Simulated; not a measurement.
## TaTiSe3S, from a guessed structure to a relaxed one

Starting from a made-up structure for TaTiSe3S, the aim is the relaxed cell, its shortest contacts and, where a second run follows, its electronic structure.

Program: an electronic-structure code. Level of theory: DFT, PBE, plane-wave PAW, files of the set soft_1, scalar-relativistic, no spin, cell and ions relaxed at zero pressure; PAW set soft_1. Results are calculated unless marked as measured.

### Step 1. Set-up

It takes space group R3m (No. 160, trigonal). The conventional cell has a = 3.371 Å, b = 3.371 Å, c = 39.911 Å, α = 90.00°, β = 90.00°, γ = 120.00°. Nearest to Ta lie 3 S at 2.55 Å and 3 Se at 2.62 Å. Nearest to Se lie 3 Ta at 2.62 Å. Se has 3 Ti at 2.55 Å nearest. Nearest to Se lie 3 Ti at 2.54 Å. Ti has 6 Se at 2.54 to 2.55 Å nearest. Nearest to S lie 3 Ta at 2.55 Å. Farther neighbours and most contacts between anions are not listed.

### Step 2. Relaxing cell and atoms

The guessed cell has no reason to be at equilibrium. It is relaxed with the atoms, within the space group of the guess.

Contents of input.yaml:

```yaml
crystal:
  lattice:
    - [1.6855, 0.973123879, 13.303666667]
    - [-1.6855, 0.973123879, 13.303666667]
    - [0.0, -1.946247757, 13.303666667]
  atoms:
    - { symbol: Ta, position: [0.91556666, 0.91556666, 0.91556666] }
    - { symbol: Se, position: [0.626233327, 0.626233327, 0.626233327] }
    - { symbol: Se, position: [0.79136666, 0.79136666, 0.79136666] }
    - { symbol: Se, position: [0.375833327, 0.375833327, 0.375833327] }
    - { symbol: Ti, position: [0.083399993, 0.083399993, 0.083399993] }
    - { symbol: S, position: [0.541033327, 0.541033327, 0.541033327] }
kpoints:
  mp_grid: { grid: [9, 9, 9] }
scf:
  occupations: { method: fermi_dirac, width: 0.05 }
hamiltonian:
  xc: pbe
  pseudopotentials: { kind: paw, paw: { folder: soft_1 } }
relax:
  f_tol: 0.015
  max_steps: 70
  cell: {}
output:
  forces: true
  stress: true
```

On the command line:

```bash
dft run input.yaml --threads 4 --pin off --max-ram 10240MiB --backend cpu --events-out ev --progress --plain --runs-dir out
```

Numbers of over 12 decimals in the logs are rounded to 6 here.

Output:

```text
basis.fft_grid_basis auto: the FFT boxes are laid along the combinations [[1, 0, -1], [0, 1, -1], [0, 0, 1]] of the cell's own vectors, 3.371, 3.371 and 13.445 Å long. The dense box has 24×24×90 points. Along the cell's own vectors, as sized, it would have 90×90×90, 14.06 times as many. Of the 6 symmetry operations that the crystal satisfies within crystal.symmetry.tolerance (time reversal apart; of a slab, those tha [...]
Engine: dft, aarch64-unknown-linux-gnu
Pseudopotentials: kind: paw
Pseudopotential: Ta, paw, valence charge 13, recommended cutoff 420 eV (normal), soft_1/Ta.paw
Pseudopotential: Se, paw, valence charge 16, recommended cutoff 420 eV (normal), soft_1/Se.paw
Pseudopotential: Ti, paw, valence charge 12, recommended cutoff 420 eV (normal), soft_1/Ti.paw
Pseudopotential: S, paw, valence charge 6, recommended cutoff 420 eV (normal), soft_1/S.paw
Functional definition: PBE
  parameter kappa = 0.804
  parameter beta = 0.066725
  exchange = pbe_x(kappa = kappa, mu = beta*pi^2/3)
  correlation = pbe_c(beta = beta)
Crystal: 6 atoms, lattice volume = 130.924 Å³
Basis set: ecut = 420 eV, 2583 PW (Γ), FFT grids on a1−a3, a2−a3, a3, exchange–correlation on 48×48×180 points (8 copies of the dense FFT grid, shifted against one another)
Bands: 48, of which v1, the nominal top of the filled ones, is band 40 counted from 1 (39 counted from 0)
Symmetry: 6 space group operations
Space group: R3m (ITA 160), of the structure as read, at distance tolerance 5.1e-5 Å
k-points: 85 of 729 (time reversal used)
Non-local potential: Ta, projectors of the file, l = 0: 3, l = 1: 2, l = 2: 2, l = 3: 1
Non-local potential: Se, projectors of the file, l = 0: 2, l = 1: 2, l = 2: 3, l = 3: 1
Non-local potential: Ti, projectors of the file, l = 0: 3, l = 1: 2, l = 2: 3, l = 3: 1
Non-local potential: S, projectors of the file, l = 0: 2, l = 1: 2, l = 2: 1
PAW form: soft (Blöchl's): semilocal exchange-correlation on the pseudo side does not see the compensation charge
PAW one-centre angular grid: Ta, 590 points (default); XC on 64 Gauss nodes
PAW one-centre angular grid: Se, 590 points (default); XC on 64 Gauss nodes
PAW one-centre angular grid: Ti, 590 points (default); XC on 64 Gauss nodes
PAW one-centre angular grid: S, 110 points (default); XC on 64 Gauss nodes
Initial density: superposition of atomic densities (chi_scale 0.1, normalization cell), built separately for each of the 2 bonded fragments (scf.initial_density.interfragment_charge_transfer: auto; true builds it for the cell as a whole; a typed value also counts as a typed key of the start: scf.initial_density.chi_scale says what that changes, if anything)
Initial wavefunctions: pseudopotential atomic-orbital guess
Functional: x = pbe(κ = 0.804, μ = 0.219515), c = pbe(β = 0.066725)
SCF iter   1: F=—  HF=-29759.798801 eV  |F-HF|=—  |Δ(HF+E_count)|=         —  Δρ=2.03e-1  dr2=1.90e2  ethr=3.10e-3  ⟨swp⟩=7.5  Hψ=15673  notcnv=0  defer=1
preconditioner: auto → LDOS  [metal: Δε(μ)=0.021 eV  Ē_g=6.754 eV  σ=0.050 eV  W_gap=0.10  n_scr=46 (ndim 8)  ℏωp=18.6 eV  f_vac=0.028  D(μ)=7.97/eV (n_scr^D=80)  β→1.0]
SCF iter   2: F=—  HF=-29748.640113 eV  |F-HF|=—  |Δ(HF+E_count)|=    1.12e1  Δρ=6.17e-2  dr2=1.02e1  ethr=3.10e-3  ⟨swp⟩=4.1  Hψ=10144  notcnv=0  defer=127
SCF iter   3: F=—  HF=-29748.436080 eV  |F-HF|=—  |Δ(HF+E_count)|=   2.04e-1  Δρ=1.86e-2  dr2=1.08e0  ethr=3.10e-3  ⟨swp⟩=4.9  Hψ=10099  notcnv=0  defer=130
SCF iter   4: F=—  HF=-29748.264078 eV  |F-HF|=—  |Δ(HF+E_count)|=   1.72e-1  Δρ=1.22e-2  dr2=4.59e-1  ethr=1.36e-3  ⟨swp⟩=3.3  Hψ=7143  notcnv=0  defer=156
SCF iter   5: F=—  HF=-29748.205803 eV  |F-HF|=—  |Δ(HF+E_count)|=   5.83e-2  Δρ=3.36e-3  dr2=5.60e-2  ethr=5.81e-4  ⟨swp⟩=2.4  Hψ=5722  notcnv=0  defer=138
SCF iter   6: F=—  HF=-29748.200631 eV  |F-HF|=—  |Δ(HF+E_count)|=   5.17e-3  Δρ=1.88e-3  dr2=9.60e-3  ethr=7.09e-5  ⟨swp⟩=2.3  Hψ=5262  notcnv=0  defer=138
SCF iter   7: F=—  HF=-29748.199572 eV  |F-HF|=—  |Δ(HF+E_count)|=   1.06e-3  Δρ=5.53e-4  dr2=1.65e-3  ethr=1.22e-5  ⟨swp⟩=2.0  Hψ=5330  notcnv=0  defer=138
SCF iter   8: F=—  HF=-29748.199459 eV  |F-HF|=—  |Δ(HF+E_count)|=   1.13e-4  Δρ=2.01e-4  dr2=1.55e-4  ethr=2.09e-6  ⟨swp⟩=2.0  Hψ=4789  notcnv=0  defer=138
SCF iter   9: F=—  HF=-29748.199457 eV  |F-HF|=—  |Δ(HF+E_count)|=   2.56e-6  Δρ=7.85e-5  dr2=1.11e-5  ethr=1.96e-7  ⟨swp⟩=2.0  Hψ=4695  notcnv=0  defer=138
SCF iter  10: F=—  HF=-29748.199435 eV  |F-HF|=—  |Δ(HF+E_count)|=   2.15e-5  Δρ=2.89e-5  dr2=2.95e-6  ethr=1.41e-8  ⟨swp⟩=2.0  Hψ=5451  notcnv=0  defer=138
SCF iter  11: F=—  HF=-29748.199435 eV  |F-HF|=—  |Δ(HF+E_count)|=   1.24e-8  Δρ=1.01e-5  dr2=3.61e-7  ethr=3.74e-9  ⟨swp⟩=2.0  Hψ=4827  notcnv=0  defer=138
SCF iter  12: F=-29748.199435 eV  HF=-29748.199435 eV  |F-HF|=6.06e-8  |Δ(HF+E_count)|=   2.10e-8  Δρ=3.97e-6  dr2=7.07e-8  ethr=1.27e-10  ⟨swp⟩=5.0  Hψ=13599  notcnv=0
SCF 1 converged in 12 iterations: F = -29748.199435 eV  dr2 = 7.07e-8
  greatest PAW one-centre occupation: 1.000 electrons in one spin orbital (limit 2), on the Se atom at site 1 (counted from 0), in its partial waves of l = 2
relax step   1: F+E_penalty+E_count = -29748.19943522 eV  Δ(F+E_penalty+E_count) = +0.000e0 eV  max|allowed force component| = 1.550e0 eV/Å  Δτ_max = 0.0000 Å  P = +0.120 GPa  Ω = 130.924 Å³  (12 SCF iters, dr2 threshold 1.00e-7 eV, accepted)
Crystal: 6 atoms, lattice volume = 140.012 Å³
Basis set: ecut = 420 eV, 2725 PW (Γ), FFT grids on a1−a3, a2−a3, a3, exchange–correlation on 48×48×180 points (8 copies of the dense FFT grid, shifted against one another)
Initial density: handed on by an earlier stage of this run
Initial wavefunctions: those handed on with the density
iter 1 solved again at ethr=2.49e-3 eV; its pass at ethr=3.10e-3 eV (dr2=1.97e0 eV) is discarded
SCF iter   1: F=—  HF=-29748.486326 eV  |F-HF|=—  |Δ(HF+E_count)|=         —  Δρ=1.58e-2  dr2=1.96e0  ethr=2.49e-3  ⟨swp⟩=1.1  Hψ=24443  notcnv=0
preconditioner: auto → LDOS  [metal: Δε(μ)=0.011 eV  Ē_g=7.630 eV  σ=0.050 eV  W_gap=0.05  n_scr=46 (ndim 8)  ℏωp=18.0 eV  f_vac=0.135  D(μ)=4.46/eV (n_scr^D=40)  β→1.0]
SCF iter   2: F=—  HF=-29748.527216 eV  |F-HF|=—  |Δ(HF+E_count)|=   4.09e-2  Δρ=2.37e-2  dr2=2.27e0  ethr=2.49e-3  ⟨swp⟩=4.0  Hψ=8391  notcnv=0  defer=8
SCF iter   3: F=—  HF=-29748.260170 eV  |F-HF|=—  |Δ(HF+E_count)|=   2.67e-1  Δρ=3.96e-3  dr2=9.40e-2  ethr=2.49e-3  ⟨swp⟩=3.0  Hψ=5751  notcnv=0  defer=99
SCF iter   4: F=—  HF=-29748.258909 eV  |F-HF|=—  |Δ(HF+E_count)|=   1.26e-3  Δρ=3.55e-3  dr2=2.86e-2  ethr=1.19e-4  ⟨swp⟩=2.9  Hψ=6286  notcnv=0  defer=101
[...]
SCF iter   4: F=—  HF=-29748.396553 eV  |F-HF|=—  |Δ(HF+E_count)|=   1.52e-3  Δρ=3.77e-4  dr2=4.82e-4  ethr=1.65e-5  ⟨swp⟩=2.1  Hψ=5509  notcnv=0  defer=147
SCF iter   5: F=—  HF=-29748.396354 eV  |F-HF|=—  |Δ(HF+E_count)|=   1.99e-4  Δρ=1.41e-4  dr2=2.50e-5  ethr=6.11e-7  ⟨swp⟩=2.0  Hψ=7138  notcnv=0  defer=147
SCF iter   6: F=—  HF=-29748.396359 eV  |F-HF|=—  |Δ(HF+E_count)|=   4.81e-6  Δρ=5.11e-5  dr2=4.05e-6  ethr=3.16e-8  ⟨swp⟩=2.5  Hψ=7041  notcnv=0  defer=147
SCF iter   7: F=-29748.396359 eV  HF=-29748.396359 eV  |F-HF|=2.43e-8  |Δ(HF+E_count)|=   2.35e-7  Δρ=1.78e-5  dr2=5.05e-7  ethr=7.59e-10  ⟨swp⟩=4.0  Hψ=18976  notcnv=0
SCF 3 converged in 7 iterations: F = -29748.396359 eV  dr2 = 5.05e-7
relax step   3: F+E_penalty+E_count = -29748.39635905 eV  Δ(F+E_penalty+E_count) = -1.427e-1 eV  max|allowed force component| = 1.130e-1 eV/Å  Δτ_max = 0.1128 Å  P = -0.033 GPa  Ω = 137.525 Å³  energy of the carried Pulay correction = -9.470e-4 eV  (7 SCF iters, dr2 threshold 6.00e-7 eV, accepted)
[...]
relax step   4: F+E_penalty+E_count = -29748.39928669 eV  Δ(F+E_penalty+E_count) = -2.928e-3 eV  max|allowed force component| = 3.712e-2 eV/Å  Δτ_max = 0.0186 Å  P = +0.115 GPa  Ω = 138.463 Å³  energy of the carried Pulay correction = -1.078e-3 eV  (6 SCF iters, dr2 threshold 6.00e-7 eV, accepted)
[...]
relax step   5: F+E_penalty+E_count = -29748.40205245 eV  Δ(F+E_penalty+E_count) = -2.766e-3 eV  max|allowed force component| = 4.001e-2 eV/Å  Δτ_max = 0.0438 Å  P = +0.148 GPa  Ω = 141.166 Å³  energy of the carried Pulay correction = -1.450e-3 eV  (7 SCF iters, dr2 threshold 1.59e-7 eV, accepted)
[...]
relax step   6: F+E_penalty+E_count = -29748.40258608 eV  Δ(F+E_penalty+E_count) = -5.336e-4 eV  max|allowed force component| = 2.214e-2 eV/Å  Δτ_max = 0.0230 Å  P = +0.054 GPa  Ω = 142.829 Å³  energy of the carried Pulay correction = -1.675e-3 eV  (7 SCF iters, dr2 threshold 1.00e-7 eV, accepted)
[...]
relax step   7: F+E_penalty+E_count = -29748.40261504 eV  Δ(F+E_penalty+E_count) = -2.896e-5 eV  max|allowed force component| = 4.840e-3 eV/Å  Δτ_max = 0.0154 Å  P = +0.007 GPa  Ω = 143.804 Å³  energy of the carried Pulay correction = -1.806e-3 eV  (7 SCF iters, dr2 threshold 3.06e-8 eV, accepted)
[...]
relax step   8: F+E_penalty+E_count = -29748.40259025 eV  Δ(F+E_penalty+E_count) = +2.480e-5 eV  max|allowed force component| = 9.912e-4 eV/Å  Δτ_max = 0.0049 Å  P = -0.000 GPa  Ω = 144.056 Å³  energy of the carried Pulay correction = -1.839e-3 eV  (9 SCF iters, accepted)
Basis set: ecut = 420 eV, 2795 PW (Γ), FFT grids on a1−a3, a2−a3, a3, exchange–correlation on 48×48×192 points (8 copies of the dense FFT grid, shifted against one another)
Initial wavefunctions: pseudopotential atomic-orbital guess (no wavefunctions were taken with the density)
iter 1 solved again at ethr=3.08e-7 eV; its pass at ethr=3.10e-3 eV (dr2=2.43e-4 eV) is discarded
SCF iter   1: F=—  HF=-29748.366919 eV  |F-HF|=—  |Δ(HF+E_count)|=         —  Δρ=1.22e-3  dr2=6.74e-5  ethr=3.08e-7  ⟨swp⟩=4.0  Hψ=26202  notcnv=0
preconditioner: auto → LDOS  [metal: Δε(μ)=0.151 eV  Ē_g=7.492 eV  σ=0.050 eV  W_gap=0.48  n_scr=46 (ndim 8)  ℏωp=17.8 eV  f_vac=0.159  D(μ)=4.09/eV (n_scr^D=34)  β→1.0]
SCF iter   2: F=—  HF=-29748.404513 eV  |F-HF|=—  |Δ(HF+E_count)|=   3.76e-2  Δρ=8.24e-5  dr2=5.59e-5  ethr=8.53e-8  ⟨swp⟩=3.0  Hψ=6403  notcnv=0
SCF iter   3: F=—  HF=-29748.404461 eV  |F-HF|=—  |Δ(HF+E_count)|=   5.23e-5  Δρ=5.57e-5  dr2=7.29e-6  ethr=7.08e-8  ⟨swp⟩=2.0  Hψ=5202  notcnv=0
SCF iter   4: F=—  HF=-29748.404509 eV  |F-HF|=—  |Δ(HF+E_count)|=   4.79e-5  Δρ=1.24e-5  dr2=3.39e-7  ethr=9.23e-9  ⟨swp⟩=2.0  Hψ=5438  notcnv=0
SCF iter   5: F=—  HF=-29748.404511 eV  |F-HF|=—  |Δ(HF+E_count)|=   2.15e-6  Δρ=3.76e-6  dr2=5.61e-8  ethr=4.29e-10  ⟨swp⟩=2.1  Hψ=6763  notcnv=0
SCF iter   6: F=—  HF=-29748.404511 eV  |F-HF|=—  |Δ(HF+E_count)|=   1.23e-7  Δρ=1.08e-6  dr2=5.99e-9  ethr=7.11e-11  ⟨swp⟩=2.0  Hψ=5144  notcnv=0
SCF iter   7: F=—  HF=-29748.404511 eV  |F-HF|=—  |Δ(HF+E_count)|=   8.47e-9  Δρ=2.94e-7  dr2=2.40e-10  ethr=7.59e-12  ⟨swp⟩=2.0  Hψ=5131  notcnv=0
SCF iter   8: F=—  HF=-29748.404511 eV  |F-HF|=—  |Δ(HF+E_count)|=  1.82e-11  Δρ=1.25e-7  dr2=6.79e-11  ethr=1.00e-12  ⟨swp⟩=5.0  Hψ=14495  notcnv=0
SCF iter   9: F=-29748.404511 eV  HF=-29748.404511 eV  |F-HF|=3.64e-12  |Δ(HF+E_count)|=  1.82e-11  Δρ=3.60e-8  dr2=4.71e-12  ethr=1.00e-12  ⟨swp⟩=4.2  Hψ=12404  notcnv=0
SCF 9 converged in 9 iterations: F = -29748.404511 eV  dr2 = 4.71e-12
relax step   9: F+E_penalty+E_count = -29748.40451135 eV  Δ(F+E_penalty+E_count) = -1.921e-3 eV  max|allowed force component| = 1.130e-3 eV/Å  Δτ_max = 0.0000 Å  P = -0.001 GPa  Ω = 144.056 Å³  stress off target by 5.01e-3 GPa  SCF on the basis re-selected at this cell (its energy is not comparable with the rows above)  (9 SCF iters)
basis re-selected at this cell: Δ(F+E_penalty+E_count) = -1.921e-3 eV, ΔP = -0.001 GPa vs the last step (what re-selecting the basis moved, of the pressure what is left beyond the Pulay correction that the steps carried, after the strain that the cell walked since its last selection, with what the two solves' SCF thresholds leave and, on support functions, any second-order correction that the steps lacked; it is no measure of the basis error at this ecutwfc). The dense FFT grid was sized anew with the basis: this SCF ran on 24×24×96 points, the steps before it on 24×24×90, so part of this shift can come from that change (see relax.cell in the input reference). [rest of the remark cut]
SCF converged after 9 iterations
Free energy (F): -29748.404511 eV
Harris-Foulkes:  -29748.404511 eV  (|F-HF|=3.64e-12)
Internal energy: -29748.372456 eV  (E = F + TS)
E sigma→0 (E₀):  -29748.388484 eV
Entropy (-TS):   -0.032055 eV (-5.342 meV/atom)
Fermi energy:    7.937652 eV
--- Per-component energies (eV) ---
  E_band       = -1616.440988
  E_kinetic    = 1108.359911
  E_local      = -12827.451436  (includes V_loc(G=0)·N_el)
  E_nonlocal   = -980.116003
  E_hartree    = 6332.367316
  E_xc         = -781.700511
  E_vxc        = -733.018178  (∫ρ·V_xc dr)
  E_paw        = -16344.352082  (= ΣΔE_a)
  E_vpaw       = -848.948844  (= ΣTr[D̂ρ^β])
  E_aug_tail   = -0.001076  (compensation charges beyond the density's cutoff)
  E_ewald      = -6255.478576
  E_smearing   = -0.032055  (= −TS)
  E_closure    = -0.000000  (closes the sum)
  Σ components = -29748.404511   (vs F -29748.404511, Δ=0.00e0)
--- Forces (eV/Å), atoms counted from 1 ---
  atom   1  Ta     0.00000000     0.00000000     0.00072249
  atom   2  Se     0.00000000    -0.00000000    -0.00113011
  atom   3  Se     0.00000000     0.00000000     0.00056808
  atom   4  Se    -0.00000000     0.00000000     0.00034573
  atom   5  Ti     0.00000000    -0.00000000    -0.00080795
  atom   6  S      0.00000000     0.00000000     0.00030070
  max |Σ_I F_I| component: 1.07e-6 eV/Å
--- Stress (GPa, compression-positive) ---
       -0.004091       0.000000       0.000000
        0.000000      -0.004091       0.000000
        0.000000       0.000000       0.005006
  P = ⅓ Tr σ = -0.0011 GPa (-0.011 kbar)
--- Relaxed structure (8 steps of the walk, 8 accepted, 1 SCFs on fresh bases) ---
  F+E_penalty+E_count = -29748.40451135 eV   max|allowed force component| = 1.130e-3 eV/Å   (the final SCF, on the basis selected at the relaxed cell)
  cell:  # Å, volume = 144.0556 Å³
    - [1.727542, 0.997397, 13.934206]
    - [-1.727542, 0.997397, 13.934206]
    - [0, -1.994794, 13.934206]
  atoms:
    - { symbol: Ta, position: [0.913463, 0.913463, 0.913463] }
    - { symbol: Se, position: [0.621015, 0.621015, 0.621015] }
    - { symbol: Se, position: [0.789442, 0.789442, 0.789442] }
    - { symbol: Se, position: [0.380228, 0.380228, 0.380228] }
    - { symbol: Ti, position: [0.084839, 0.084839, 0.084839] }
    - { symbol: S, position: [0.544447, 0.544447, 0.544447] }
```

Run time: 2.1 min. Hardware: 4 threads of Arm Neoverse V1, shared host; peak memory 0.78 GiB.

This run has no spin polarisation although its electron count is odd.

The steps of the relaxation:

```
step  energy less that of the first step (eV)  largest force component (eV/Å)  pressure (GPa)  volume (Å³)
   1                                   0.0000                          1.5501            0.12       130.92
   2                                  -0.0542                          1.4221            1.42       140.01
   3                                  -0.1969                          0.1130           -0.03       137.53
   4                                  -0.1999                          0.0371            0.11       138.46
   5                                  -0.2026                          0.0400            0.15       141.17
   6                                  -0.2032                          0.0221            0.05       142.83
   7                                  -0.2032                          0.0048            0.01       143.80
   8                                  -0.2032                          0.0010            0.00       144.06
  9*                                  -0.2051                          0.0011            0.00       144.06
```

Relaxation steps marked * repeat the geometry before them on a plane-wave basis chosen anew for their cell, so energy and pressure can jump there.

Forces are held to the 6 operations that the run works with; a distortion that breaks them can't arise in this run.

```
conventional cell, symmetrised  before   after   change
                         a (Å)   3.371   3.455   +2.5 %
                         b (Å)   3.371   3.455   +2.5 %
                         c (Å)  39.911  41.803   +4.7 %
              volume (Å³/atom)   21.82   24.01  +10.0 %
```

The atoms that moved most (Å, as changes of fractional coordinates times the final cell):

```
atom     dx     dy      dz  length
 Se2  0.000  0.000  -0.218   0.218
 Se4  0.000  0.000   0.184   0.184
  S6  0.000  0.000   0.143   0.143
 Ta1  0.000  0.000  -0.088   0.088
 Se3  0.000  0.000  -0.080   0.080
 Ti5  0.000  0.000   0.060   0.060
```

Final coordinates:

```
Ta Se Ti S
1.0
     1.72754    0.99740   13.93421
    -1.72754    0.99740   13.93421
     0.00000   -1.99479   13.93421
Ta Se Ti S
1 3 1 1
Direct
  0.91346 0.91346 0.91346
  0.62102 0.62102 0.62102
  0.78944 0.78944 0.78944
  0.38023 0.38023 0.38023
  0.08484 0.08484 0.08484
  0.54445 0.54445 0.54445
```

Numbers from this step:

| Property | Result |
| --- | --- |
| free energy | -29748.4045 eV |
| energy at zero smearing | -29748.3885 eV |
| smearing term TS | 0.03205 eV |
| Fermi energy | 7.938 eV |
| electrons | 79 |
| symmetry operations | 6 |
| pressure | -0.001058 GPa |

Shortest distances by pair of elements, guess and relaxed (not always the same contact):

```
 pair  guess (Å)  relaxed (Å)
 S–Ta      2.548        2.491
Se–Ti      2.540        2.548
Se–Ta      2.621        2.627
 S–Se      3.400        3.201
Ta–Ta      3.371        3.455
```

The relaxation ends with a largest force component of 0.0011 eV/Å and a pressure of 0.00 GPa.

### Step 3. Outcome

```
space group, relaxed : R3m
conventional cell    : a = 3.455, b = 3.455, c = 41.803 Å; α = 90.0°, β = 90.0°, γ = 120.0°
volume per atom      : 24.01 Å³ (guess 21.82)
```

In words: TaTiSe3S relaxes to R3m with a = 3.455, b = 3.455 and c = 41.803 Å. The guessed volume was 9 % too small. The space group R3m was held in the relaxation, so the end point is a stationary structure within it and may be a saddle against distortions or other arrangements. Mesh and cutoff weren't tested. Spin-orbit coupling is left out, which can matter for elements this heavy. No dispersion term is used, so weakly bound directions may come out too long. The runs have no spin, and magnetism wasn't tested. Nothing here tests whether the compound is stable against decomposition.

[Logs are printed without paths, hosts, clocks, repeated set-up lines and the standing remarks that a program may print on its own settings, such as how far it seeks lower states.]

[Hosts, paths, dates, database ids (printed as entryN), source tags and the programs' standing remarks are cut or masked in the printed files.]
